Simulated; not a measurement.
# Simulated STM of Mo(110)-(2x2)-Cu, hollow site, part 3 of 4

What would an STM show on Mo(110)-(2x2)-Cu, hollow site at several biases?

Plane-wave DFT, PBE, built-in PAW (the session's first sound run).

So far, work function, upper face (eV): step 2 (relaxing the slab) 4.06; step 3 (images and spectra) 4.07.

## Step 4: Another functional: hamiltonian.xc = "r2scan"

This step: plane-wave DFT, r2SCAN, built-in PAW; Tersoff-Hamann images, but for the change named below.

The geometry is kept and the functional is r2SCAN; other changes against the main runs: but for the change named below files and cutoff 420 → 500.

The input, input.yaml:

```yaml
crystal:
  lattice:
    - [5.4559600438, 0.0, 0.0]
    - [1.8186533479, 5.1439284598, 0.0]
    - [0.0, 0.0, 26.1746883198]
  atoms:
    - { symbol: Mo, position: [0.0, 0.0, 0.3247412117] }
    - { symbol: Mo, position: [0.0, 0.5, 0.3247412117] }
    - { symbol: Mo, position: [0.5, 0.0, 0.3247412117] }
    - { symbol: Mo, position: [0.5, 0.5, 0.3247412117] }
    - { symbol: Mo, position: [0.25, 0.25, 0.40983817] }
    - { symbol: Mo, position: [0.25, 0.75, 0.40983817] }
    - { symbol: Mo, position: [0.75, 0.25, 0.40983817] }
    - { symbol: Mo, position: [0.75, 0.75, 0.40983817] }
    - { symbol: Mo, position: [4.6021e-06, 4.6021e-06, 0.4942773534] }
    - { symbol: Mo, position: [1.28997e-05, 0.4999963953, 0.4958237713] }
    - { symbol: Mo, position: [0.4999963953, 1.28997e-05, 0.4958237713] }
    - { symbol: Mo, position: [0.4999980871, 0.4999980871, 0.4960072645] }
    - { symbol: Mo, position: [0.2514953287, 0.2514953287, 0.5799247522] }
    - { symbol: Mo, position: [0.241424082, 0.7586541313, 0.5775300796] }
    - { symbol: Mo, position: [0.7586541313, 0.241424082, 0.5775300796] }
    - { symbol: Mo, position: [0.7485421614, 0.7485421614, 0.5799123594] }
    - { symbol: Cu, position: [0.500141081, 0.500141081, 0.6514898257] }
kpoints:
  mp_grid: { grid: [12, 12, 1] }
hamiltonian:
  xc: r2scan
scf:
  occupations: { method: fermi_dirac, width: 0.05 }
  convergence: { dr2_threshold: 1.0e-09 }
  n_extra_bands: 33
efield:
  axis: 3
  dipole_correction: true
  ramp_position: 0.97
  ramp_width: 0.06
output:
  band_densities: [{ e_range: [-0.4, 0] }, { e_range: [0, 0.4] }]
  write_potential: true
  write_density: true
  volumetric_format: npy
```

Run with:

```bash
> dft run input.yaml --threads 4 --pin off --max-ram 12288MiB --backend cpu --events-out ev --progress --plain --runs-dir out
```

Numbers of over 12 decimals in the logs are rounded to 6 here.

The log of the run:

```text
[...]
Crystal: 17 atoms, lattice volume = 734.594 Å³
Basis set: ecut = 500 eV, 18529 PW (Γ), exchange–correlation on 160×160×768 points (64 copies of the dense FFT grid, shifted against one another)
Bands: 155, of which v1, the nominal top of the filled ones, is band 122 counted from 1 (121 counted from 0)
Symmetry: 2 space group operations
[...]
k-points: 43 of 144 (time reversal used)
[...]
SCF iter   1: F=—  HF=-86101.703154 eV  |F-HF|=—  |Δ(HF+E_count)|=         —  Δρ=9.85e-3  dr2=1.68e0  dr2_τ=3.26e-1  ethr=1.77e-3  p=0.096 e·Å  D=2.36e-2 V/Å  ΔV_dip=-0.62 eV  dr2_dipole=4.58e-1  V_vac-E_F(+/−)=4.23/4.85 eV  ⟨swp⟩=8.8  Hψ=31721  notcnv=0  defer=96
[...]
SCF iter  13: F=-86101.670081 eV  HF=-86101.670081 eV  |F-HF|=1.16e-10  |Δ(HF+E_count)|=   1.12e-9  Δρ=3.13e-7  dr2=6.35e-10  dr2_τ=1.51e-11  ethr=1.00e-12  p=0.103 e·Å  D=2.54e-2 V/Å  ΔV_dip=-0.66 eV  dr2_dipole=8.46e-12  V_vac-E_F(+/−)=4.03/4.70 eV  ⟨swp⟩=12.2  Hψ=22729  notcnv=0
SCF 1 converged in 13 iterations: F = -86101.670081 eV  dr2 = 6.35e-10
[...]
SCF converged after 13 iterations
Free energy (F): -86101.670081 eV
[...]
Internal energy: -86101.552641 eV  (E = F + TS)
E sigma→0 (E₀):  -86101.611361 eV
Entropy (-TS):   -0.117440 eV (-6.908 meV/atom)
Fermi energy:    4.717249 eV
Dipole field:    D = 0.025357 V/Å  (p = 0.102938 e·Å, saw-weighted, corrected)
Work function:   Φ+ = 4.0332 eV   Φ− = 4.6969 eV
[...]
--- Band table (eV; the first three rows and the last of 43) ---
  k-point 0: bands = [... 118 lower, 5.3634, 5.4794, 5.6630, 5.6660, 5.7232, 5.7716, 5.7823, 6.0392, ... 29 higher]
  k-point 1: bands = [... 118 lower, 5.2210, 5.3965, 5.5380, 5.6320, 5.6974, 5.7543, 5.8190, 5.9851, ... 29 higher]
  k-point 2: bands = [... 118 lower, 5.0893, 5.2214, 5.2841, 5.3529, 5.3806, 5.7318, 5.8477, 5.8758, ... 29 higher]
  k-point 42: bands = [... 118 lower, 3.8903, 3.9011, 3.9365, 3.9742, 4.0361, 4.1672, 4.2258, 4.6032, ... 29 higher]
--- Band densities, each state counted as filled ---
  window                                       electrons  max residual (eV)  cut levels
  e_range: [-0.4, 0]                            5.138889             3.4e-6           0
  e_range: [0, 0.4]                             6.666667             2.0e-5           0
```

The job ended after 8.6 min (4 threads of Arm Neoverse V1, shared host; peak memory 8.4 GiB).

This step gave:

- energy at zero smearing: -86101.6114 eV
- work function, upper face: 4.033 eV
- work function, lower face: 4.697 eV
- dipole along the normal: 0.1029 e·Å
- decay constant at -0.4 V: 1.167 Å⁻¹
- decay constant at +0.4 V: 1.124 Å⁻¹
- step between the vacuum levels: -0.6637 eV

Tip height over the top atom over a1 and a2. Constant current at the density 3.792e-05 e/Å^3, sample bias -0.4 V.

Ten even steps from '0' (2.64 Å) to '9' (3.36 Å):
```
00111222222211100000
01122333333221100000
01233444544332100000
11234556665543210000
12345667777654321000
12345677888766532111
12346778898877643211
12346788999987654321
12346789999998765322
12345788999998875432
12235678999999876432
11234567899998876532
11123467788988776432
11112356678887765432
10001234567777665432
10000123455666554321
00000012334444443321
00000011223333332211
00000011122222221110
00001111111111111000
```
Columns: a1 from 0 to 0.95; rows upwards: a2 from 0 to 0.95.

Tip height over the top atom over a1 and a2. Constant current at the density 4.319e-05 e/Å^3, sample bias +0.4 V.

Ten even steps from '0' (2.52 Å) to '9' (3.37 Å):
```
00012233333332211000
00123344444433211000
01234455555543321000
12344566666654432111
12345677777765543211
23456778888876654322
23456788999887654332
33456789999998765433
33456789999998876543
33456789999999876543
33456788999999876543
33345678999999876543
22234567889998876543
22234566788888776543
11123455677777765432
11112344566666654432
00001233455555544321
00001122344444433210
00001122333333322100
00001122333332211000
```
Columns: a1 from 0 to 0.95; rows upwards: a2 from 0 to 0.95.

The work function comes to 4.03 eV, -0.04 eV from the first level.

## Step 5: Another functional: hamiltonian.xc = "rpbe"

This step: plane-wave DFT, RPBE, built-in PAW; Tersoff-Hamann images, but for the change named below.

The geometry is kept and the functional is RPBE; other changes against the main runs: but for the change named below files.

Changes to input.yaml since step 4:

```diff
@@ -26,3 +26,3 @@
 hamiltonian:
-  xc: r2scan
+  xc: rpbe
 scf:
```

The log of the run:

```text
[...]
Crystal: 17 atoms, lattice volume = 734.594 Å³
Basis set: ecut = 420 eV, 14319 PW (Γ)
Bands: 155, of which v1, the nominal top of the filled ones, is band 122 counted from 1 (121 counted from 0)
Symmetry: 2 space group operations
[...]
k-points: 43 of 144 (time reversal used)
[...]
SCF iter   1: F=—  HF=-86029.423404 eV  |F-HF|=—  |Δ(HF+E_count)|=         —  Δρ=4.02e-3  dr2=1.03e0  ethr=1.77e-3  p=0.096 e·Å  D=2.36e-2 V/Å  ΔV_dip=-0.62 eV  dr2_dipole=1.82e-1  V_vac-E_F(+/−)=4.16/4.78 eV  ⟨swp⟩=8.7  Hψ=31058  notcnv=0  defer=71
[...]
SCF iter  12: F=-86029.383540 eV  HF=-86029.383540 eV  |F-HF|=3.96e-9  |Δ(HF+E_count)|=   5.40e-9  Δρ=2.50e-7  dr2=6.27e-10  ethr=1.00e-12  p=0.090 e·Å  D=2.23e-2 V/Å  ΔV_dip=-0.58 eV  dr2_dipole=8.85e-12  V_vac-E_F(+/−)=3.92/4.50 eV  ⟨swp⟩=11.7  Hψ=29668  notcnv=0
SCF 1 converged in 12 iterations: F = -86029.383540 eV  dr2 = 6.27e-10
[...]
SCF converged after 12 iterations
Free energy (F): -86029.383540 eV
[...]
Internal energy: -86029.255706 eV  (E = F + TS)
E sigma→0 (E₀):  -86029.319623 eV
Entropy (-TS):   -0.127834 eV (-7.520 meV/atom)
Fermi energy:    4.859365 eV
Dipole field:    D = 0.022286 V/Å  (p = 0.090471 e·Å, saw-weighted, corrected)
Work function:   Φ+ = 3.9178 eV   Φ− = 4.5011 eV
[...]
--- Band table (eV; the first three rows and the last of 43) ---
  k-point 0: bands = [... 118 lower, 5.5181, 5.5958, 5.7626, 5.7969, 5.8207, 5.8383, 5.8723, 6.0178, ... 29 higher]
  k-point 1: bands = [... 118 lower, 5.3555, 5.5303, 5.6618, 5.7613, 5.7860, 5.8673, 5.8827, 5.9683, ... 29 higher]
  k-point 2: bands = [... 118 lower, 5.2098, 5.3686, 5.4286, 5.4860, 5.5340, 5.7921, 5.8675, 5.8940, ... 29 higher]
  k-point 42: bands = [... 118 lower, 4.0967, 4.1085, 4.1433, 4.1618, 4.2110, 4.3242, 4.3820, 4.7582, ... 29 higher]
--- Band densities, each state counted as filled ---
  window                                       electrons  max residual (eV)  cut levels
  e_range: [-0.4, 0]                            5.444444             3.9e-6           0
  e_range: [0, 0.4]                             7.347222             2.8e-5           0
```

The job ended after 4.8 min (4 threads; peak memory 6 GiB).

This step gave:

```yaml
energy_at_zero_smearing: -86029.3196 eV
work_function_upper_face: 3.918 eV
work_function_lower_face: 4.501 eV
dipole_along_the_normal: 0.09047 e·Å
decay_constant_at_minus_0p4_v: 1.129 Å⁻¹
decay_constant_at_plus_0p4_v: 1.075 Å⁻¹
step_between_the_vacuum_levels: -0.5833 eV
```

Tip height over the top atom over a1 and a2. Constant current at the density 4.790e-05 e/Å^3, sample bias -0.4 V.

Values in Å, 12 rows by 16 columns, each cell a mean:
```
2.61 2.66 2.71 2.76 2.80 2.83 2.83 2.83 2.80 2.76 2.71 2.67 2.62 2.59 2.58 2.58
2.65 2.73 2.80 2.88 2.94 2.98 3.00 2.99 2.95 2.89 2.82 2.74 2.65 2.59 2.57 2.59
2.69 2.78 2.89 2.98 3.07 3.12 3.14 3.15 3.11 3.06 2.98 2.88 2.76 2.66 2.61 2.62
2.73 2.83 2.94 3.05 3.16 3.23 3.27 3.28 3.26 3.22 3.15 3.05 2.92 2.80 2.71 2.67
2.74 2.83 2.95 3.07 3.19 3.27 3.33 3.35 3.35 3.31 3.25 3.17 3.04 2.92 2.80 2.73
2.75 2.81 2.92 3.05 3.18 3.27 3.34 3.38 3.39 3.37 3.32 3.24 3.13 3.00 2.88 2.78
2.73 2.76 2.85 2.97 3.12 3.22 3.30 3.35 3.37 3.36 3.33 3.27 3.17 3.05 2.93 2.81
2.71 2.70 2.76 2.86 3.01 3.12 3.20 3.27 3.31 3.31 3.29 3.24 3.15 3.05 2.93 2.81
2.68 2.64 2.66 2.74 2.86 2.98 3.07 3.15 3.20 3.21 3.20 3.17 3.09 3.00 2.90 2.79
2.64 2.59 2.58 2.62 2.71 2.80 2.89 2.96 3.03 3.05 3.05 3.03 2.98 2.91 2.82 2.73
2.61 2.58 2.57 2.59 2.63 2.69 2.75 2.81 2.86 2.89 2.89 2.88 2.84 2.79 2.73 2.67
2.60 2.60 2.61 2.64 2.67 2.69 2.72 2.74 2.75 2.76 2.75 2.74 2.71 2.68 2.65 2.62
```
Columns: a1 from 0 to 0.95; rows upwards: a2 from 0 to 0.95.

Tip height over the top atom over a1 and a2. Constant current at the density 5.956e-05 e/Å^3, sample bias +0.4 V.

Ten even steps from '_' (2.45 Å) to '@' (3.41 Å):
```
____....::::------------::::::..________
__....::----==========----::::..________
__..::--====++++++++++++==--::::..______
..::--==++++************++==----::..____
..::--==++**############**++++==--::....
::--==++**####%%%%%%%%%%##****++--::::::
::--==++**##%%%%@@@@@@%%%%##**++==--::::
::--==++**##%%@@@@@@@@@@@@%%##**++==--::
----==++**##%%@@@@@@@@@@@@%%%%##**++----
----==++**##%%@@@@@@@@@@@@@@%%##**++==--
------++**##%%%%@@@@@@@@@@@@%%##**++==--
::::--==++**##%%@@@@@@@@@@@@%%##**++==--
::::::--==++**##%%%%@@@@@@%%%%##**++==--
::::::::--++****##%%%%%%%%%%####**++==--
......::--==++++**############**++==--::
..____..::----==++************++++==--::
________..::::--==++++++++++++====--::..
__________..::::----==========----::....
__________..::::::------------::::....__
________....::::::------::::::....______
```
Columns: a1 from 0 to 0.95; rows upwards: a2 from 0 to 0.95.

The work function comes to 3.92 eV, -0.16 eV from the first level.

## Step 6: The same run with other settings

This step: plane-wave DFT, PBE, built-in PAW; Tersoff-Hamann images.

A run with a changed input: it repeats the earlier run that gave the images with kpoints.mp_grid.grid from [12, 12, 1] to [3, 3, 1]; its output block differs too.

Changes to input.yaml since step 5:

```diff
@@ -24,5 +24,5 @@
 kpoints:
-  mp_grid: { grid: [12, 12, 1] }
+  mp_grid: { grid: [3, 3, 1] }
 hamiltonian:
-  xc: rpbe
+  xc: pbe
 scf:
```

The log of the run:

```text
[...]
Crystal: 17 atoms, lattice volume = 734.594 Å³
Basis set: ecut = 420 eV, 14319 PW (Γ)
Bands: 155, of which v1, the nominal top of the filled ones, is band 122 counted from 1 (121 counted from 0)
Symmetry: 2 space group operations
[...]
k-points: 4 of 9 (time reversal used)
[...]
SCF iter   1: F=—  HF=-85911.658223 eV  |F-HF|=—  |Δ(HF+E_count)|=         —  Δρ=4.81e-3  dr2=5.86e-1  ethr=1.77e-3  p=0.096 e·Å  D=2.36e-2 V/Å  ΔV_dip=-0.62 eV  dr2_dipole=4.83e-2  V_vac-E_F(+/−)=4.32/4.94 eV  ⟨swp⟩=8.5  Hψ=2945  notcnv=0  defer=4
[...]
SCF iter  13: F=-85911.619911 eV  HF=-85911.619911 eV  |F-HF|=4.07e-10  |Δ(HF+E_count)|=  7.86e-10  Δρ=2.04e-7  dr2=4.47e-10  ethr=1.00e-12  p=0.100 e·Å  D=2.46e-2 V/Å  ΔV_dip=-0.64 eV  dr2_dipole=9.64e-11  V_vac-E_F(+/−)=4.20/4.84 eV  ⟨swp⟩=2.8  Hψ=1130  notcnv=0
SCF 1 converged in 13 iterations: F = -85911.619911 eV  dr2 = 4.47e-10
[...]
SCF converged after 13 iterations
Free energy (F): -85911.619911 eV
[...]
Internal energy: -85911.500267 eV  (E = F + TS)
E sigma→0 (E₀):  -85911.560089 eV
Entropy (-TS):   -0.119643 eV (-7.038 meV/atom)
Fermi energy:    4.608269 eV
Dipole field:    D = 0.024558 V/Å  (p = 0.099696 e·Å, saw-weighted, corrected)
Work function:   Φ+ = 4.1975 eV   Φ− = 4.8403 eV
[...]
--- Band table (eV) ---
  k-point 0: bands = [... 118 lower, 5.3502, 5.4294, 5.6045, 5.6324, 5.6565, 5.6716, 5.7062, 5.8446, ... 29 higher]
  k-point 1: bands = [... 118 lower, 4.2935, 4.3346, 4.5152, 4.7392, 4.9757, 5.1994, 5.2535, 5.4245, ... 29 higher]
  k-point 2: bands = [... 118 lower, 4.2310, 4.3155, 4.3732, 4.3806, 4.6097, 4.6297, 4.7258, 4.7468, ... 29 higher]
  k-point 3: bands = [... 118 lower, 3.3538, 4.2156, 4.3266, 4.3549, 4.4581, 4.5483, 4.5984, 4.7313, ... 29 higher]
--- Band densities, each state counted as filled ---
  window                                       electrons  max residual (eV)  cut levels
  e_range: [-0.4, 0]                            8.222222             2.8e-6           0
  e_range: [0, 0.4]                             5.333333             3.2e-5           0
```

It took 30 s on 4 threads; peak memory 2.1 GiB.

```csv
quantity,this run,earlier run,difference
"work function, upper face (eV)",4.197,4.074,0.12
"work function, lower face (eV)",4.840,4.652,0.19
dipole along the normal (e·Å),0.09970,0.08962,0.010
decay constant at -0.4 V (Å⁻¹),1.145,1.153,-0.0084
"corrugation at -0.4 V, setpoint from 3 Å (Å)",0.7902,0.8115,-0.021
decay constant at +0.4 V (Å⁻¹),1.192,1.106,0.086
"corrugation at +0.4 V, setpoint from 3 Å (Å)",1.125,0.9276,0.20
```

What moves beyond 0.01 in its unit (for the dipole 0.5 % and 5e-5 e·Å, for corrugations under 0.1 Å a tenth of their size): dipole along the normal (+0.0101 e·Å), corrugation at +0.4 V, setpoint from 3 Å (+0.197 Å), work function, lower face (+0.188 eV), work function, upper face (+0.123 eV) and decay constant at +0.4 V (+0.0857 Å⁻¹), among others.

The change shows in the results, which are not taken further.

(Part 3 of 4 ends here.)

[Logs are printed without paths, hosts, clocks, repeated set-up lines and the standing remarks that a program may print on its own settings, such as how far it seeks lower states.]

[Hosts, paths, dates, database ids (printed as entryN), source tags and the programs' standing remarks are cut or masked in the printed files.]
